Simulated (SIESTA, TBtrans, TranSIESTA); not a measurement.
# 11 atomic layers of GaAs(001), As-terminated, between Al(100) leads (relaxed at zero bias, lead layers held): electron transport

Aim: how much does the transmission of 11 atomic layers of GaAs(001), As-terminated, between Al(100) leads (relaxed at zero bias, lead layers held) hang on the level of theory, and what does each level cost? The current runs along the third cell vector; the first and last atoms are layers of the leads.

Method: PBE, numerical atomic orbitals (DZP), PseudoDojo norm-conserving files converted to PSML; other levels are named step by step, in the first sound run; inputs show where later runs differ, in SIESTA 5.4.2, TranSIESTA 5.4.2 and TBtrans 5.4.2.

## Step 1: The starting structure

The cell holds 37 atoms: 26 Al, 6 As and 5 Ga. Cell: a = 4.040 Å, b = 4.040 Å, c = 41.575 Å, α = 90.0°, β = 90.0°, γ = 90.0°. Regions: left electrode layer, 8 atoms (8 Al); scattering region, 21 atoms (10 Al, 6 As and 5 Ga); right electrode layer, 8 atoms (8 Al). The structure's axis is c.

## Step 2: Relaxing the channel

The cell was put together by a script, and a conductance hangs on how the channel binds, so the channel relaxes first, in a cell of fixed length. The input lists the atoms that are held; the electrode layers are among them, since they must match the electrode run.

Contents of RELAX.fdf:

```
SystemLabel RELAX
NumberOfAtoms 37
NumberOfSpecies 3
%block ChemicalSpeciesLabel
  1 13 Al
  2 33 As
  3 31 Ga
%endblock ChemicalSpeciesLabel
LatticeConstant 1.0 Ang
%block LatticeVectors
  4.040000 0.000000 0.000000
  0.000000 4.040000 0.000000
  0.000000 0.000000 41.574798
%endblock LatticeVectors
AtomicCoordinatesFormat Ang
%block AtomicCoordinatesAndAtomicSpecies
  0.000000 0.000000 1.010000 1
  2.020000 2.020000 1.010000 1
  2.020000 0.000000 3.030000 1
  0.000000 2.020000 3.030000 1
  0.000000 0.000000 5.050000 1
  2.020000 2.020000 5.050000 1
  2.020000 0.000000 7.070000 1
  0.000000 2.020000 7.070000 1
  0.000000 0.000000 9.090000 1
  2.020000 2.020000 9.090000 1
  2.020000 0.000000 11.110000 1
  0.000000 2.020000 11.110000 1
  0.000000 0.000000 12.548749 2
  2.020000 0.000000 13.994479 3
  2.020000 2.020000 15.440209 2
  0.000000 2.020000 16.885939 3
  0.000000 0.000000 18.331669 2
  2.020000 0.000000 19.777399 3
  2.020000 2.020000 21.223129 2
  0.000000 2.020000 22.668859 3
  0.000000 0.000000 24.114588 2
  2.020000 0.000000 25.560318 3
  2.020000 2.020000 27.006048 2
  2.020000 0.000000 28.444798 1
  0.000000 2.020000 28.444798 1
  0.000000 0.000000 30.464798 1
  2.020000 2.020000 30.464798 1
  2.020000 0.000000 32.484798 1
  0.000000 2.020000 32.484798 1
  0.000000 0.000000 34.504798 1
  2.020000 2.020000 34.504798 1
  2.020000 0.000000 36.524798 1
  0.000000 2.020000 36.524798 1
  0.000000 0.000000 38.544798 1
  2.020000 2.020000 38.544798 1
  2.020000 0.000000 40.564798 1
  0.000000 2.020000 40.564798 1
%endblock AtomicCoordinatesAndAtomicSpecies
XC.Functional GGA
XC.Authors PBE
PAO.BasisSize DZP
PAO.EnergyShift 0.01 Ry
PAO.SplitNorm 0.15
Mesh.Cutoff 250 Ry
ElectronicTemperature 800 K
Spin non-polarized
MaxSCFIterations 70
SCF.MustConverge true
SCF.DM.Tolerance 0.001
SCF.H.Tolerance 0.01 eV
SCF.Mixer.Method Pulay
SCF.Mixer.Weight 0.05
SCF.Mixer.History 10
WriteMullikenPop 1
%block kgrid.MonkhorstPack
  4 0 0 0.0
  0 4 0 0.0
  0 0 1 0.0
%endblock kgrid.MonkhorstPack
Diag.ParallelOverK true
MD.TypeOfRun Broyden
MD.Steps 16
MD.MaxForceTol 0.08 eV/Ang
MD.MaxDispl 0.15 Ang
Geometry.Must.Converge false
WriteForces true
WriteMDXmol true
%block Geometry.Constraints
  atom [1 -- 8]
  atom [30 -- 37]
%endblock Geometry.Constraints
```

On the command line:

```
OMP_NUM_THREADS=1 mpirun -n 4 siesta RELAX.fdf > relax.out
```

What it wrote:

```text
[set-up: chosen lines alone; mixer, timer, moment and ruler lines and repeats of a warning are left out throughout]
                           *  WELCOME TO SIESTA  *
reinit: Reading from file RELAX.fdf
reinit: System Label: RELAX
Semicore shell(s) with 10 electrons included in the valence for As
Semicore shell(s) with 10 electrons included in the valence for Ga
%block PAO.Basis                 # Define Basis set
# WARNING: This information might be incomplete!
Al                    2                    # Species label, number of l-shells
 n=3   0   2                         # n, l, Nzeta
   6.130      4.449
   1.000      1.000
 n=3   1   2 P   1                   # n, l, Nzeta, Polarization, NzetaPol
   7.969      5.883
   1.000      1.000
As                    4                    # Species label, number of l-shells
 n=4   0   2                         # n, l, Nzeta
   4.878      3.442
   1.000      1.000
 n=4   1   2                         # n, l, Nzeta
   6.330      4.543
   1.000      1.000
 n=3   2   1                         # n, l, Nzeta
   2.547
   1.000
 n=4   2   1                         # n, l, Nzeta
   6.330
   1.000
Ga                    4                    # Species label, number of l-shells
 n=4   0   2                         # n, l, Nzeta
   5.761      4.135
   1.000      1.000
 n=4   1   2                         # n, l, Nzeta
   7.969      5.866
   1.000      1.000
 n=3   2   1                         # n, l, Nzeta
   3.094
   1.000
 n=4   2   1                         # n, l, Nzeta
   7.969
   1.000
%endblock PAO.Basis
siesta: System type = bulk
initatomlists: Number of atoms, orbitals, and projectors:     37   536   666
redata: Spin configuration                          = none
redata: Mesh Cutoff                                 =   250.0000 Ry
redata: Max. number of SCF Iter                     =       70
Total number of electrons:   233.000000
siesta: k-grid: Number of k-points = 11
  [ 1 -- 8 ]
  [ 30 -- 37 ]
                        Begin Broyden opt. move =      0
Attempting to read DM from file... Failed...
InitMesh: MESH = 40 x 40 x 400 = 640000
InitMesh: Mesh cutoff (required, used) =   250.000   255.836 Ry
[...]
iscf     Eharris(eV)        E_KS(eV)     FreeEng(eV)     dDmax    Ef(eV) dHmax(eV)
   scf:    1   -28958.013414   -29244.637076   -29244.849561  1.653046 -4.461781 65.130901
   scf:    2   -18224.872307   -26004.158856   -26004.354922  1.247233 -3.790557412.267146
   scf:    3   -28932.159700   -29334.280802   -29334.460456  1.254290 -4.293520 25.708862
   scf:    4   -29351.263902   -29345.092370   -29345.277968  0.041579 -4.230203 13.560288
   scf:    5   -29347.400859   -29346.347585   -29346.534080  0.015811 -4.203776 10.485147
   scf:    6   -29348.337924   -29347.787327   -29347.973592  0.025509 -4.159151  3.741047
   scf:    7   -29347.832313   -29347.818808   -29348.005031  0.002311 -4.158474  3.464295
   scf:    8   -29347.952135   -29348.000568   -29348.185906  0.033931 -4.152056  2.073832
   scf:    9   -29348.259843   -29348.180019   -29348.366181  0.052561 -4.196423  0.402496
   scf:   10   -29348.188230   -29348.187648   -29348.373823  0.010443 -4.205634  0.731374
   scf:   11   -29348.208380   -29348.200065   -29348.385783  0.014867 -4.214382  0.477926
   scf:   12   -29348.203903   -29348.202379   -29348.387974  0.002672 -4.215392  0.273222
[... 158 or more further cycles, with the geometry moves between them ...]
   scf:    3   -40030.439105   -29164.398654   -29164.611351131.565908 -4.089572101.016349
   scf:    4   -29373.222582   -29339.666591   -29339.851979  0.206081 -4.191706 21.313115
   scf:    5   -29349.255331   -29346.874187   -29347.061859  0.019193 -4.207845 12.181528
   scf:    6   -29349.945557   -29348.697538   -29348.884484  0.015006 -4.226824  6.535239
   scf:    7   -29349.093560   -29348.903162   -29349.090038  0.003618 -4.230719  5.597549
   scf:    8   -29349.705595   -29349.492187   -29349.678177  0.018106 -4.256752  1.152642
   scf:    9   -29349.484275   -29349.515275   -29349.700951  0.005865 -4.267671  0.539784
   scf:   10   -29349.513016   -29349.519211   -29349.705063  0.002901 -4.263611  0.226209
   scf:   11   -29349.520516   -29349.520011   -29349.705872  0.000292 -4.264229  0.115005
   scf:   12   -29349.520328   -29349.520198   -29349.706069  0.000572 -4.264513  0.064795
   scf:   13   -29349.520309   -29349.520306   -29349.706163  0.000588 -4.264856  0.014472
   scf:   14   -29349.520323   -29349.520317   -29349.706170  0.000273 -4.264789  0.009043
SCF Convergence by DM+H criterion
max |DM_out - DM_in|         :     0.0002726272
max |H_out - H_in|      (eV) :     0.0090431009
SCF cycle converged after 14 iterations
[...]
siesta: E_KS(eV) =           -29349.5203
[...]
Max    0.061394    constrained
[...]
outcoor: Relaxed atomic coordinates (Ang):
[...]
siesta: Final energy (eV):
siesta:  Band Struct. =   -4507.586432
siesta:       Kinetic =   21613.444175
siesta:       Hartree =   96368.050579
siesta:         Edftu =       0.000000
siesta:       Eso     =       0.000000
siesta:    Ext. field =       0.000000
siesta:         Exch. =   -7043.352332
siesta:         Corr. =    -460.532875
siesta:     Bulk bias =       0.000000
siesta:   Exch.-corr. =   -7503.885208
siesta:  Ion-electron = -213622.884848
siesta:       Ion-ion =   73795.754986
siesta:       Ekinion =       0.000000
siesta: D3 dispersion =       0.000000
siesta:         Total =  -29349.520317
siesta:         Fermi =      -4.264789
[...]
WARNING: BASIS_ENTHALPY and BASIS_HARRIS_ENTHALPY files are deprecated. They will be removed in future releases.
[...]
Job completed
Job completed
```

It took 20 min on 4 MPI ranks of Arm Neoverse V1, shared host; peak memory 1.9 GiB.

Relaxation path:

| step | energy less that of the first step (eV) |
| --- | --- |
| 1 | 0.0000 |
| 2 | -0.4085 |
| 3 | -0.9814 |
| 4 | -1.0891 |
| 5 | -1.1712 |
| 6 | -1.2552 |
| 7 | -1.2689 |
| 8 | -1.3064 |
| 9 | -1.3081 |
| 10 | -1.3088 |

The atoms that moved most (Å):

```csv
atom,dx,dy,dz,length
Al24,0.000,0.000,0.351,0.351
Al11,0.000,0.000,-0.344,0.344
Al27,0.000,0.000,0.205,0.205
Ga22,0.000,0.000,-0.193,0.193
Ga14,0.000,0.000,0.192,0.192
Al9,0.000,0.000,-0.184,0.184
Al25,0.000,0.000,0.172,0.172
Al12,0.000,0.000,-0.163,0.163
```

The relaxed structure:

```xyz
37
Lattice="4.0400 0.0000 0.0000 0.0000 4.0400 0.0000 0.0000 0.0000 41.5748" Properties=species:S:1:pos:R:3 pbc="T T T"
Al    0.0000    0.0000    1.0100
Al    2.0200    2.0200    1.0100
Al    2.0200    0.0000    3.0300
Al    0.0000    2.0200    3.0300
Al    0.0000    0.0000    5.0500
Al    2.0200    2.0200    5.0500
Al    2.0200    0.0000    7.0700
Al    0.0000    2.0200    7.0700
Al    0.0000    0.0000    8.9057
Al    2.0200    2.0200    9.0011
Al    2.0200    0.0000   10.7661
Al    0.0000    2.0200   10.9470
As    0.0000    0.0000   12.6430
Ga    2.0200    0.0000   14.1869
As    2.0200    2.0200   15.5905
Ga    0.0000    2.0200   17.0006
As    0.0000    0.0000   18.3918
Ga    2.0200    0.0000   19.7770
As    2.0200    2.0200   21.1647
Ga    0.0000    2.0200   22.5533
As    0.0000    0.0000   23.9566
Ga    2.0200    0.0000   25.3672
As    2.0200    2.0200   26.9186
Al    2.0200    0.0000   28.7961
Al    0.0000    2.0200   28.6167
Al    0.0000    0.0000   30.5710
Al    2.0200    2.0200   30.6702
Al    2.0200    0.0000   32.5394
Al    0.0000    2.0200   32.5548
Al    0.0000    0.0000   34.5048
Al    2.0200    2.0200   34.5048
Al    2.0200    0.0000   36.5248
Al    0.0000    2.0200   36.5248
Al    0.0000    0.0000   38.5448
Al    2.0200    2.0200   38.5448
Al    2.0200    0.0000   40.5648
Al    0.0000    2.0200   40.5648
```

Numbers from this step:

```yaml
free_energy: -29349.7062 eV
fermi_energy: -4.265 eV
orbitals: 536
largest_force_component_on_a_free_atom: 0.06139 eV/Å
geometry_steps: 11
```

The path lists 10 of the run's 11 geometries; the energy of the last one is missing from the table. From the first geometry to the last the energy changes by -1.31 eV.

## Step 3: The electrode

This step: PBE, numerical atomic orbitals (DZP), PseudoDojo norm-conserving files converted to PSML; periodic bulk run (SIESTA 5.4.2).

System of this step: principal layer of the lead. It takes space group Fm-3m (No. 225, cubic). Conventional cell: a = 4.040 Å, b = 4.040 Å, c = 4.040 Å, α = 90.00°, β = 90.00°, γ = 90.00°. Nearest to Al lie 12 Al at 2.86 Å.

The half-infinite leads enter through self-energies, which come from the Hamiltonian of one bulk principal layer. This run also gives the lead's Fermi level, to which the junction is matched.

Contents of ELEC.fdf:

```
SystemLabel ELEC
NumberOfAtoms 8
NumberOfSpecies 3
%block ChemicalSpeciesLabel
  1 13 Al
  2 33 As
  3 31 Ga
%endblock ChemicalSpeciesLabel
LatticeConstant 1.0 Ang
%block LatticeVectors
  4.040000 0.000000 0.000000
  0.000000 4.040000 0.000000
  0.000000 0.000000 8.080000
%endblock LatticeVectors
AtomicCoordinatesFormat Ang
%block AtomicCoordinatesAndAtomicSpecies
  0.000000 0.000000 1.010000 1
  2.020000 2.020000 1.010000 1
  2.020000 0.000000 3.030000 1
  0.000000 2.020000 3.030000 1
  0.000000 0.000000 5.050000 1
  2.020000 2.020000 5.050000 1
  2.020000 0.000000 7.070000 1
  0.000000 2.020000 7.070000 1
%endblock AtomicCoordinatesAndAtomicSpecies
XC.Functional GGA
XC.Authors PBE
PAO.BasisSize DZP
PAO.EnergyShift 0.01 Ry
PAO.SplitNorm 0.15
Mesh.Cutoff 250 Ry
ElectronicTemperature 300 K
Spin non-polarized
MaxSCFIterations 200
SCF.MustConverge true
SCF.DM.Tolerance 0.0001
SCF.H.Tolerance 0.001 eV
SCF.Mixer.Method Pulay
SCF.Mixer.Weight 0.05
SCF.Mixer.History 10
WriteMullikenPop 1
%block kgrid.MonkhorstPack
  6 0 0 0.0
  0 6 0 0.0
  0 0 12 0.0
%endblock kgrid.MonkhorstPack
Diag.ParallelOverK true
TS.HS.Save true
TS.DE.Save true
```

On the command line:

```
OMP_NUM_THREADS=1 mpirun -n 4 siesta ELEC.fdf > dzp.lead.out
```

What it wrote:

```text
[set-up: chosen lines alone; mixer, timer, moment and ruler lines and repeats of a warning are left out throughout]
                           *  WELCOME TO SIESTA  *
reinit: Reading from file ELEC.fdf
reinit: System Label: ELEC
Semicore shell(s) with 10 electrons included in the valence for As
Semicore shell(s) with 10 electrons included in the valence for Ga
%block PAO.Basis                 # Define Basis set
# WARNING: This information might be incomplete!
Al                    2                    # Species label, number of l-shells
 n=3   0   2                         # n, l, Nzeta
   6.130      4.449
   1.000      1.000
 n=3   1   2 P   1                   # n, l, Nzeta, Polarization, NzetaPol
   7.969      5.883
   1.000      1.000
As                    4                    # Species label, number of l-shells
 n=4   0   2                         # n, l, Nzeta
   4.878      3.442
   1.000      1.000
 n=4   1   2                         # n, l, Nzeta
   6.330      4.543
   1.000      1.000
 n=3   2   1                         # n, l, Nzeta
   2.547
   1.000
 n=4   2   1                         # n, l, Nzeta
   6.330
   1.000
Ga                    4                    # Species label, number of l-shells
 n=4   0   2                         # n, l, Nzeta
   5.761      4.135
   1.000      1.000
 n=4   1   2                         # n, l, Nzeta
   7.969      5.866
   1.000      1.000
 n=3   2   1                         # n, l, Nzeta
   3.094
   1.000
 n=4   2   1                         # n, l, Nzeta
   7.969
   1.000
%endblock PAO.Basis
siesta: System type = bulk
initatomlists: Number of atoms, orbitals, and projectors:      8   104   144
redata: Spin configuration                          = none
redata: Mesh Cutoff                                 =   250.0000 Ry
redata: Max. number of SCF Iter                     =      200
Total number of electrons:    24.000000
siesta: k-grid: Number of k-points = 240
Attempting to read DM from file... Failed...
InitMesh: MESH = 40 x 40 x 80 = 128000
InitMesh: Mesh cutoff (required, used) =   250.000   270.931 Ry
[...]
iscf     Eharris(eV)        E_KS(eV)     FreeEng(eV)     dDmax    Ef(eV) dHmax(eV)
   scf:    1     -481.147453     -503.927967     -503.934784  1.649032 -4.636095  0.067310
   scf:    2     -503.929776     -503.928872     -503.935675  0.001825 -4.638046  0.063763
   scf:    3     -503.944680     -503.936961     -503.943513  0.031350 -4.674438  0.000718
   scf:    4     -503.936961     -503.936961     -503.943513  0.000088 -4.674454  0.000393
SCF Convergence by DM+H criterion
max |DM_out - DM_in|         :     0.0000877021
max |H_out - H_in|      (eV) :     0.0003925627
SCF cycle converged after 4 iterations
[...]
siesta: E_KS(eV) =             -503.9370
[...]
Max    0.000000    constrained
[...]
siesta: Final energy (eV):
siesta:  Band Struct. =    -218.886643
siesta:       Kinetic =     184.733382
siesta:       Hartree =       0.758934
siesta:         Edftu =       0.000000
siesta:       Eso     =       0.000000
siesta:    Ext. field =       0.000000
siesta:         Exch. =    -201.165648
siesta:         Corr. =     -34.619771
siesta:     Bulk bias =       0.000000
siesta:   Exch.-corr. =    -235.785420
siesta:  Ion-electron =    -168.999287
siesta:       Ion-ion =    -284.644571
siesta:       Ekinion =       0.000000
siesta: D3 dispersion =       0.000000
siesta:         Total =    -503.936961
siesta:         Fermi =      -4.674454
[...]
WARNING: BASIS_ENTHALPY and BASIS_HARRIS_ENTHALPY files are deprecated. They will be removed in future releases.
[...]
Mulliken Atomic Populations:
Atom #   charge [q] valence [e]  Species
     1     0.000000    3.000000  Al
     2     0.000000    3.000000  Al
     3     0.000000    3.000000  Al
     4    -0.000000    3.000000  Al
     5     0.000000    3.000000  Al
     6    -0.000000    3.000000  Al
     7    -0.000000    3.000000  Al
     8    -0.000000    3.000000  Al
--------------------
 Total     0.000000
[...]
Job completed
Job completed
```

Elapsed: 16 s, on 4 MPI ranks; peak memory 0.91 GiB.

This step gave:

```
free energy                                    : -503.9435 eV
Fermi energy                                   : -4.674 eV
orbitals                                       : 104
largest coupling past the next principal layer : 0 eV
```

SIESTA lists orbital radii in bohr. The longest on the lead's atoms, 7.97 bohr, is 4.22 Å, so two such orbitals overlap up to 8.43 Å; the nearest atoms of layers two apart are 10.30 Å apart. The projectors of the pseudopotentials let the Hamiltonian reach a little farther than the overlap.

A principal layer may touch only the next one. The stored Hamiltonian has no element past the next layer.

(Continued in part 2 of 4.)

[Logs are printed without paths, hosts, clocks, repeated set-up lines and the standing remarks that a program may print on its own settings, such as how far it seeks lower states.]

[Hosts, paths, dates, database ids (printed as entryN), source tags and the programs' standing remarks are cut or masked in the printed files.]

[The hand estimate by Mott's formula is printed only where it lies within 25 % of the full integral.]
